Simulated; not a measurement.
## LiSc3 (built on the sites of a database entry of LiAl3), mode at q = (0.25, -0.5, -0.5) of 99.1i cm⁻¹, pattern of space group no. 140: energy from the parent against largest atomic shift, fitted and tested on a withheld row

System: LiSc3 (built on the sites of a database entry of LiAl3), mode at q = (0.25, -0.5, -0.5) of 99.1i cm⁻¹, pattern of space group no. 140, 4 Li and 12 Sc in the cell. Cell as run: a = 6.329, b = 6.329, c = 10.008 Å, angles 71.6, 71.6, 90.0°, 16 atoms. From the study “What LiSc3 (built on the sites of a database entry of LiAl3) distorts into”.

Method: DFT PBEsol, scalar-relativistic, plane waves, PAW. Settings shared by all rows: cutoff 420 eV, Methfessel-Paxton occupations, smearing width 0.2 eV. Each path keeps the symmetry of its pattern, so a lower phase may lie along a pattern not tried. The starting cell was built on a prototype and not taken from a measurement, so the phase need not exist.

Computed values, one withheld:

```csv
largest atomic shift (Å),energy from the parent (meV/atom)
0,0.00
0.04,-0.68
0.08,-2.68
0.14,-7.84
0.22,?
0.32,-33.00
0.45,-48.48
0.6,-38.79
```

Choose a law, fit it, and give the withheld energy from the parent (largest atomic shift = 0.22 Å).

**Law.** Measured from the parent, where it is zero, the energy is expanded in even powers of the amplitude, as for a mode whose two signs are alike. In symbols, E = c2 u² + c4 u⁴ + c6 u⁶, with energy from the parent in meV/atom.

**Fit.** Least squares on 6 rows gives c2 = -409.077, c4 = 840.807 and c6 = -10.5995.

```csv
largest atomic shift (Å),computed,fit,computed − fit
0.04,-0.68,-0.652,-0.028
0.08,-2.68,-2.584,-0.096
0.14,-7.84,-7.695,-0.145
0.32,-33.00,-33.084,0.084
0.45,-48.48,-48.448,-0.032
0.6,-38.79,-38.794,0.004
```

The quadratic term is negative, so the parent is unstable along this mode; the fit's minimum lies at u = 0.494 Å, 49.9 meV/atom down.

**Prediction.** At largest atomic shift = 0.22 Å the law predicts -17.831 meV/atom. The computed value is -17.83 meV/atom, within one unit of its last digit of the prediction. The row lies between fitted rows, so this is an interpolation. The miss is of the size of the rounding of the printed values.

Wall times in the study that this comes from, which may hold more runs than are used here (PBEsol, LiSc3, cutoff 420 eV), all on 4 threads of Arm Neoverse V2, shared host:

| run | atoms | k-mesh | q-mesh | runs | wall time |
| --- | --- | --- | --- | --- | --- |
| SCF | 4 | 4×4×4 | – | 1 | 0.55 s |
| cell relaxation | 4 | 8×8×8 | – | 1 | 7.1 s |
| SCF | 4 | 8×8×8 | – | 1 | 1.1 s |
| cell relaxation | 4 | 10×10×10 | – | 1 | 2.8 s |
| cell relaxation | 4 | 12×12×12 | – | 1 | 7.5 s |
| DFPT phonons | 4 | 12×12×12 | – | 1 | 63 s |
| DFPT phonons | 4 | 12×12×12 | 4×4×4 | 1 | 28 min |
| SCF | 8 | 8×8×8 | – | 29 | 3 to 18 s each |
| cell relaxation | 8 | 8×8×8 | – | 5 | 13 to 78 s each |
| DFPT phonons | 8 | 8×8×8 | – | 2 | 8.7 to 11 min each |
| cell relaxation | 8 | 9×9×9 | – | 1 | 33 s |
| DFPT phonons | 8 | 9×9×9 | – | 1 | 8.3 min |
| SCF | 16 | 6×6×6 | – | 8 | 9.5 to 14 s each |

[Logs are printed without paths, hosts, clocks, repeated set-up lines and the standing remarks that a program may print on its own settings, such as how far it seeks lower states.]

[Hosts, paths, dates, database ids (printed as entryN), source tags and the programs' standing remarks are cut or masked in the printed files.]
